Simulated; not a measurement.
# Electron–phonon scattering in NiPt in the L10 ordering, part 3 of 5

Aim: how strongly do electrons couple to phonons in NiPt in the L10 ordering, and what resistivity does that give?

DFT PBEsol, scalar-relativistic, plane waves, PAW.

So far, log mean phonon energy ħω_log, spin up (meV): step 5 (electron–phonon run: q 2×2×2, k 6×6×4, scattering 12×12×8) 13.9. Also resistivity at 300 K (μΩ cm): step 5 6.31.

The structure was built from a prototype and need not be the compound's stable phase.

### Step 6. Electron–phonon run: q 3×3×2, k 9×9×6, scattering 12×12×12

The next rung changes the q mesh, which sets the reach of the force constants and couplings; the k mesh of the density and its response; the scattering mesh, which samples the Fermi surface.

input.yaml reads:

```yaml
crystal:
  lattice:
    - [2.6792049396, 0.0, 0.0]
    - [0.0, 2.6792049396, 0.0]
    - [0.0, 0.0, 3.5782527516]
  atoms:
    - { symbol: Ni, position: [0.0, 0.0, 0.0], spin: 0.76 }
    - { symbol: Pt, position: [0.5, 0.5, 0.5], spin: 0.35 }
kpoints:
  mp_grid: { grid: [9, 9, 6] }
hamiltonian:
  xc: pbesol
scf:
  occupations: { method: gaussian, width: 0.15 }
output:
  eigenvalues: true
  populations: true
magnetization:
  spin_polarized: true
phonons:
  method: dfpt
  qmesh: [3, 3, 2]
  temperatures: { t_max: 1000, t_step: 50 }
  qpath:
    path:
      - [[0.0, 0.0, 0.0], [0.0, 0.5, 0.0], [0.5, 0.5, 0.0], [0.0, 0.0, 0.0], [0.0, 0.0, 0.5], [0.0, 0.5, 0.5], [0.5, 0.5, 0.5], [0.0, 0.0, 0.5]]
      - [[0.0, 0.5, 0.0], [0.0, 0.5, 0.5]]
      - [[0.5, 0.5, 0.0], [0.5, 0.5, 0.5]]
    npoints: 10
  electrical_resistivity:
    mesh: [12, 12, 12]
    temperatures: [20.0, 50.0, 77.0, 100.0, 150.0, 200.0, 300.0, 400.0, 600.0, 800.0]
```

Launch:

```console
dft run input.yaml --threads 4 --pin off --max-ram 8192MiB --backend cpu --events-out ev --progress --plain --runs-dir out
```

Numbers of over 12 decimals in the logs are rounded to 6 here.

The program printed:

```text
[...]
Crystal: 2 atoms, lattice volume = 25.685 Å³
Basis set: ecut = 420 eV, 511 PW (Γ), exchange–correlation on 36×36×48 points (8 copies of the dense FFT grid, shifted against one another)
Bands: 23, of which v1, the nominal top of the filled ones, is band 18 counted from 1 (17 counted from 0)
Symmetry: 16 space group operations
[...]
k-points: 60 of 486
[...]
Starting moments: Σ|m| = 1.11 μB on 2 of 2 sites
[...]
SCF 1 converged in 15 iterations: F = -18188.990057 eV  dr2 = 1.63e-11
[...]
SCF iter   5: F=-18188.990057 eV  HF=-18188.990057 eV  |F-HF|=0.00e0  |Δ(HF+E_count)|=  7.28e-12  Δρ=9.00e-8 (↑4.35e-8 ↓9.00e-8)  dr2=3.39e-12  dr2_m=6.77e-13  M=0.949 μB ∫|m|=1.025 μB  ethr=1.00e-12  ⟨swp⟩=3.6  Hψ=10738  notcnv=0
SCF 2 converged in 5 iterations: F = -18188.990057 eV  dr2 = 3.39e-12
[...]
SCF iter   9: F=-18188.990057 eV  HF=-18188.990057 eV  |F-HF|=7.28e-12  |Δ(HF+E_count)|=    0.00e0  Δρ=1.17e-7 (↑9.62e-8 ↓1.17e-7)  dr2=8.65e-12  dr2_m=3.13e-14  M=0.949 μB ∫|m|=1.025 μB  ethr=1.00e-12  ⟨swp⟩=1.0  Hψ=3240  notcnv=0
SCF 3 converged in 9 iterations: F = -18188.990057 eV  dr2 = 8.65e-12
[...]
SCF iter   5: F=-18188.990057 eV  HF=-18188.990057 eV  |F-HF|=0.00e0  |Δ(HF+E_count)|=  7.28e-12  Δρ=8.98e-8 (↑4.35e-8 ↓8.98e-8)  dr2=3.39e-12  dr2_m=6.70e-13  M=0.949 μB ∫|m|=1.025 μB  ethr=1.00e-12  ⟨swp⟩=1.4  Hψ=6108  notcnv=0
SCF 4 converged in 5 iterations: F = -18188.990057 eV  dr2 = 3.39e-12
[...]
SCF converged after 5 iterations
Magnetization: 0.9493 μB (18.4746 up, 17.5254 down)
Absolute magnetization: 1.0260 μB (∫|ρ↑−ρ↓|, with the PAW one-centre terms)
[...]
Per-site moments (μB) at R_I (Å): [(0.663554, 1.074881), (0.315709, 1.074881)]
Free energy (F): -18188.990057 eV
[...]
Internal energy: -18188.958379 eV  (E = F + TS)
E sigma→0 (E₀):  -18188.974218 eV
Entropy (-TS):   -0.031679 eV (-15.839 meV/atom)
Fermi energy:    21.330109 eV
[...]
--- Band table (eV; the first three rows and the last of 120) ---
  k-point 0 ↑: bands = [... 14 lower, 19.6798, 20.2046, 21.1505, 21.2719, 21.2719, 24.0930, 32.1527, 33.2179, ... 1 higher]
  k-point 1 ↑: bands = [... 14 lower, 19.7581, 20.0556, 20.9363, 20.9363, 21.0598, 22.5434, 33.9914, 33.9914, ... 1 higher]
  k-point 2 ↑: bands = [... 14 lower, 19.6629, 19.9609, 20.1476, 20.1756, 20.1756, 20.8323, 36.0001, 36.0001, ... 1 higher]
  k-point 59 ↓: bands = [... 14 lower, 20.0779, 20.3925, 21.2494, 22.1186, 27.3510, 28.1877, 29.2636, 29.3972, ... 1 higher]
[...]
ASR residual: 9.613e-5 → 0.000e0 eV/Å²; symmetrization residual: 1.758e-7 eV/Å²
  ASR residual per site (eV/Å²): 2.84e-5 9.61e-5
  Γ frequencies (cm⁻¹): 0.00 0.00 0.00 183.08 183.08 250.23
--- Phonons (arbitrary-q DFPT): 6 irreducible q on the 3×3×2 mesh ---
[...]
interpolated dispersion: 93 rows × 6 modes
[...]
--- Electrical resistivity: potentials and phonons of a 3×3×2 supercell ---
[...]
at the Fermi level of each mesh (of a tensor a third of its trace):
[...]
12×12×12     up              0.7025              4.9175    0.1384    0.1508          14.841
       12×12×12   down              2.2584              4.8715    0.3656    0.4700          17.392
          6×6×6     up              0.9118              3.4591    0.1482    0.1572          15.459
          6×6×6   down              6.3635              4.0856    0.8131    0.9020          12.477
          3×3×3     up              1.4038              4.6099    0.2072    0.4053          15.591
          3×3×3   down              2.4060              4.9936    0.4701    0.6852          18.269
  resistivity on the deck's mesh, µΩ·cm:
[...]
20.00     6.5849e-3              no     6.0726e-3     6.0725e-3     7.6096e-3       1.5584e-2         7.1731e-3
     50.00     2.4249e-1              no     2.1696e-1     2.1696e-1     2.9356e-1       3.5398e-1         2.4614e-1
     77.00     6.9328e-1              no     6.1559e-1     6.1559e-1     8.4866e-1       8.9526e-1         7.0038e-1
    100.00      1.1456e0              no      1.0131e0      1.0131e0      1.4106e0        1.4095e0          1.1592e0
    150.00      2.1508e0              no      1.8941e0      1.8941e0      2.6640e0        2.5485e0          2.1827e0
    200.00      3.1242e0              no      2.7486e0      2.7486e0      3.8755e0        3.6780e0          3.1745e0
    300.00      4.9838e0              no      4.3855e0      4.3855e0      6.1806e0        5.9179e0          5.0687e0
    400.00      6.7653e0              no      5.9572e0      5.9572e0      8.3816e0        8.1545e0          6.8847e0
    600.00      1.0189e1              no      8.9862e0      8.9862e0      1.2594e1        1.2653e1          1.0381e1
    800.00      1.3511e1              no      1.1943e1      1.1943e1      1.6646e1        1.7182e1          1.3779e1
[...]
vibrations of 18 cells: unjudged by the run; compare a larger repeat
[...]
--- Löwdin populations: 2 sites ---
  site symbol       q [e]    m [muB]
     0     Ni     17.6398     0.6378
     1     Pt     17.9832     0.3401
  spilling = 0.010472 (of n_electrons = 36.000000)
```

It took 5 min on 4 threads of Arm Neoverse V2, shared host; peak memory 1.9 GiB; 19 min of CPU time.

This step gave:

| Item | Value |
| --- | --- |
| magnetization | 0.9493 μB |
| absolute magnetization | 1.026 μB |
| site moments | 0.6636, 0.3157 μB |
| zero point energy | 0.06061 eV/cell |
| highest frequency, solved or plainly interpolated | 262.6 cm⁻¹ |
| Debye temperature (second moment) | 321 K |
| resistivity at 300 K | 4.984 μΩ cm, mean of the axes |
| resistivity times mean free path | 4.961, 4.961, 5.288 × 10⁻¹⁶ Ω m² (xx, yy, zz) |
| coupling λ by branch | 0.0782, 0.0545, 0.0462, 0.0578, 0.0482, 0.0268 (branches by rank of frequency) |
| coupling constant λ, spin up | 0.1384 |
| coupling constant λ, spin down | 0.3656 |
| log mean phonon energy ħω_log, spin up | 14.84 meV |
| log mean phonon energy ħω_log, spin down | 17.39 meV |
| density of states at the Fermi level, spin up | 0.7025 states/eV a spin and cell |
| density of states at the Fermi level, spin down | 2.258 states/eV a spin and cell |
| transport coupling constant λ_tr, spin up | 0.147, 0.147, 0.1583 (xx, yy, zz) |

One curve a spin channel. The Eliashberg function α²F by phonon energy:

```csv
phonon energy (meV),α²F up,α²F tr up,α²F down,α²F tr down
2,3.6e-5,0,0,0
4,0.00105,5.5e-4,9.7e-4,5.5e-4
6,0.00385,0.00274,0.00385,0.00305
8,0.0119,0.0121,0.0187,0.0215
10,0.0672,0.0621,0.125,0.157
12,0.0719,0.0722,0.124,0.164
14,0.0596,0.0829,0.110,0.155
16,0.0317,0.0302,0.0579,0.0782
18,0.0371,0.0438,0.0939,0.128
20,0.0273,0.0384,0.115,0.146
22,0.0740,0.0668,0.251,0.307
24,0.0437,0.0541,0.206,0.263
26,0.0566,0.0775,0.268,0.348
28,0.00928,0.0154,0.0687,0.0760
30,0.0432,0.0564,0.154,0.227
32,0.00553,0.0100,0.0202,0.0274
```

By its own test the run is not converged in the mesh. λ = 0.312 and 4.98 μΩ cm at 300 K, against 0.355 and 6.31 in the run with q 2×2×2, k 6×6×4, scattering 12×12×8 (-12.3 % and -21.0 %). The run's own test puts 110 % between its two finest meshes on the component of the resistivity at 300 K that moves most, more than that change. By the run's own test λ of one spin channel moves by 122 % between its two finest scattering meshes.

### Step 7. Resistivity: other temperatures

The coarse run is repeated with another list of temperatures.

input.yaml, the sections that differ from step 6:

```yaml
kpoints:
  mp_grid: { grid: [6, 6, 4] }
phonons:
  method: dfpt
  qmesh: [2, 2, 2]
  temperatures: { t_max: 1000, t_step: 50 }
  qpath:
    path:
      - [[0.0, 0.0, 0.0], [0.0, 0.5, 0.0], [0.5, 0.5, 0.0], [0.0, 0.0, 0.0], [0.0, 0.0, 0.5], [0.0, 0.5, 0.5], [0.5, 0.5, 0.5], [0.0, 0.0, 0.5]]
      - [[0.0, 0.5, 0.0], [0.0, 0.5, 0.5]]
      - [[0.5, 0.5, 0.0], [0.5, 0.5, 0.5]]
    npoints: 10
  electrical_resistivity:
    mesh: [12, 12, 8]
    temperatures: [273.15, 293.15, 298.15, 300.0, 350.0]
  electron_occupations: "off"
# crystal, hamiltonian, scf, output, magnetization: as in step 6
```

The program printed:

```text
[...]
Crystal: 2 atoms, lattice volume = 25.685 Å³
Basis set: ecut = 420 eV, 511 PW (Γ), exchange–correlation on 36×36×48 points (8 copies of the dense FFT grid, shifted against one another)
Bands: 23, of which v1, the nominal top of the filled ones, is band 18 counted from 1 (17 counted from 0)
Symmetry: 16 space group operations
[...]
k-points: 30 of 144
[...]
Starting moments: Σ|m| = 1.11 μB on 2 of 2 sites
[...]
SCF 1 converged in 15 iterations: F = -18189.009676 eV  dr2 = 8.99e-10
[...]
SCF iter   7: F=-18189.009676 eV  HF=-18189.009676 eV  |F-HF|=0.00e0  |Δ(HF+E_count)|=  3.64e-12  Δρ=3.31e-8 (↑2.70e-8 ↓3.31e-8)  dr2=1.39e-13  dr2_m=1.89e-13  M=0.927 μB ∫|m|=0.988 μB  ethr=1.00e-12  ⟨swp⟩=3.0  Hψ=5050  notcnv=0
SCF 2 converged in 7 iterations: F = -18189.009676 eV  dr2 = 1.39e-13
[...]
SCF iter   6: F=-18189.009676 eV  HF=-18189.009676 eV  |F-HF|=3.64e-12  |Δ(HF+E_count)|=  7.28e-12  Δρ=6.05e-8 (↑2.54e-8 ↓6.05e-8)  dr2=1.39e-12  dr2_m=7.76e-14  M=0.927 μB ∫|m|=0.988 μB  ethr=1.00e-12  ⟨swp⟩=2.0  Hψ=2611  notcnv=0
SCF 3 converged in 6 iterations: F = -18189.009676 eV  dr2 = 1.39e-12
[...]
SCF iter   7: F=-18189.009676 eV  HF=-18189.009676 eV  |F-HF|=7.28e-12  |Δ(HF+E_count)|=  3.64e-12  Δρ=3.33e-8 (↑2.64e-8 ↓3.33e-8)  dr2=1.47e-13  dr2_m=1.86e-13  M=0.927 μB ∫|m|=0.988 μB  ethr=1.00e-12  ⟨swp⟩=1.1  Hψ=3006  notcnv=0
SCF 4 converged in 7 iterations: F = -18189.009676 eV  dr2 = 1.47e-13
[...]
SCF converged after 7 iterations
Magnetization: 0.9268 μB (18.4634 up, 17.5366 down)
Absolute magnetization: 0.9888 μB (∫|ρ↑−ρ↓|, with the PAW one-centre terms)
[...]
Per-site moments (μB) at R_I (Å): [(0.664516, 1.074881), (0.285963, 1.074881)]
Free energy (F): -18189.009676 eV
[...]
Internal energy: -18188.970213 eV  (E = F + TS)
E sigma→0 (E₀):  -18188.989944 eV
Entropy (-TS):   -0.039463 eV (-19.731 meV/atom)
Fermi energy:    21.261053 eV
[...]
--- Band table (eV; the first three rows and the last of 60) ---
  k-point 0 ↑: bands = [... 14 lower, 19.6429, 20.1668, 21.1399, 21.2503, 21.2503, 24.0847, 32.1428, 33.2083, ... 1 higher]
  k-point 1 ↑: bands = [... 14 lower, 19.8075, 19.8486, 20.5589, 20.5589, 20.9506, 21.2678, 34.8706, 34.8706, ... 1 higher]
  k-point 2 ↑: bands = [... 14 lower, 19.1930, 19.4534, 19.4534, 19.5270, 20.0599, 20.6737, 37.1731, 37.6072, ... 1 higher]
  k-point 29 ↓: bands = [... 14 lower, 20.0562, 20.3503, 21.2473, 22.4239, 28.7775, 28.7806, 28.7806, 30.2045, ... 1 higher]
[...]
ASR residual: 1.865e-5 → 0.000e0 eV/Å²; symmetrization residual: 1.334e-7 eV/Å²
  ASR residual per site (eV/Å²): 6.01e-6 1.86e-5
  Γ frequencies (cm⁻¹): 0.00 0.00 0.00 189.03 189.03 251.24
--- Phonons (arbitrary-q DFPT): 6 irreducible q on the 2×2×2 mesh ---
[...]
interpolated dispersion: 93 rows × 6 modes
[...]
--- Electrical resistivity: potentials and phonons of a 2×2×2 supercell ---
[...]
at the Fermi level of each mesh (of a tensor a third of its trace):
[...]
12×12×8     up              0.8164              4.8492    0.1682    0.1963          13.904
        12×12×8   down              2.3093              4.6376    0.4217    0.5422          16.072
          6×6×4     up              0.6912              3.1738    0.1460    0.1766          15.152
          6×6×4   down              2.2729              3.9675    0.4108    0.5447          16.457
  resistivity on the deck's mesh, µΩ·cm:
[...]
273.15      5.7022e0              no      4.9163e0      4.9163e0      7.2740e0        7.0329e0          5.7379e0
    293.15      6.1554e0              no      5.3068e0      5.3068e0      7.8527e0        7.6023e0          6.1952e0
    298.15      6.2677e0              no      5.4035e0      5.4035e0      7.9963e0        7.7441e0          6.3086e0
    300.00      6.3092e0              no      5.4392e0      5.4392e0      8.0493e0        7.7966e0          6.3504e0
    350.00      7.4144e0              no      6.3906e0      6.3906e0      9.4619e0        9.2050e0          7.4659e0
[...]
vibrations of 8 cells: unjudged by the run; compare a larger repeat
[...]
--- Löwdin populations: 2 sites ---
  site symbol       q [e]    m [muB]
     0     Ni     17.6276     0.6399
     1     Pt     17.9827     0.3109
  spilling = 0.010825 (of n_electrons = 36.000000)
```

The job ended after 1.7 min (4 threads; peak memory 0.83 GiB).

Numbers from this step:

```
magnetization                                     : 0.9268 μB
absolute magnetization                            : 0.9888 μB
site moments                                      : 0.6645, 0.2860 μB
zero point energy                                 : 0.06007 eV/cell
highest frequency, solved or plainly interpolated : 260.8 cm⁻¹
Debye temperature (second moment)                 : 319 K
resistivity at 300 K                              : 6.309 μΩ cm, mean of the axes
resistivity times mean free path                  : 4.88, 4.88, 5.934 × 10⁻¹⁶ Ω m² (xx, yy, zz)
coupling λ by branch                              : 0.11, 0.0596, 0.0494, 0.0604, 0.0488, 0.0275 (branches by rank of frequency)
coupling constant λ, spin up                      : 0.1682
coupling constant λ, spin down                    : 0.4217
log mean phonon energy ħω_log, spin up            : 13.9 meV
log mean phonon energy ħω_log, spin down          : 16.07 meV
density of states at the Fermi level, spin up     : 0.8164 states/eV a spin and cell
density of states at the Fermi level, spin down   : 2.309 states/eV a spin and cell
transport coupling constant λ_tr, spin up         : 0.1937, 0.1937, 0.2016 (xx, yy, zz)
```

Phonon-limited, linearised Boltzmann equation on a 12x12x8 mesh. The resistivity by temperature; values in μΩ cm:

```csv
temperature (K),along x,along z
273.1,4.92,7.27
293.1,5.31,7.85
298.1,5.40,8.00
300.0,5.44,8.05
350.0,6.39,9.46
```

Some states were left unconverged by the eigensolver. By its own test the run is not converged in the mesh. λ = 0.355 and 6.31 μΩ cm at 300 K, against 0.355 and 6.31 in the run with q 2×2×2, k 6×6×4, scattering 12×12×8 (+0.0 % and +0.0 %). By the run's own test λ of one spin channel moves by 13 % between its two finest scattering meshes.

(Part 3 of 5 ends here.)

[Logs are printed without paths, hosts, clocks, repeated set-up lines and the standing remarks that a program may print on its own settings, such as how far it seeks lower states.]

[Hosts, paths, dates, database ids (printed as entryN), source tags and the programs' standing remarks are cut or masked in the printed files.]
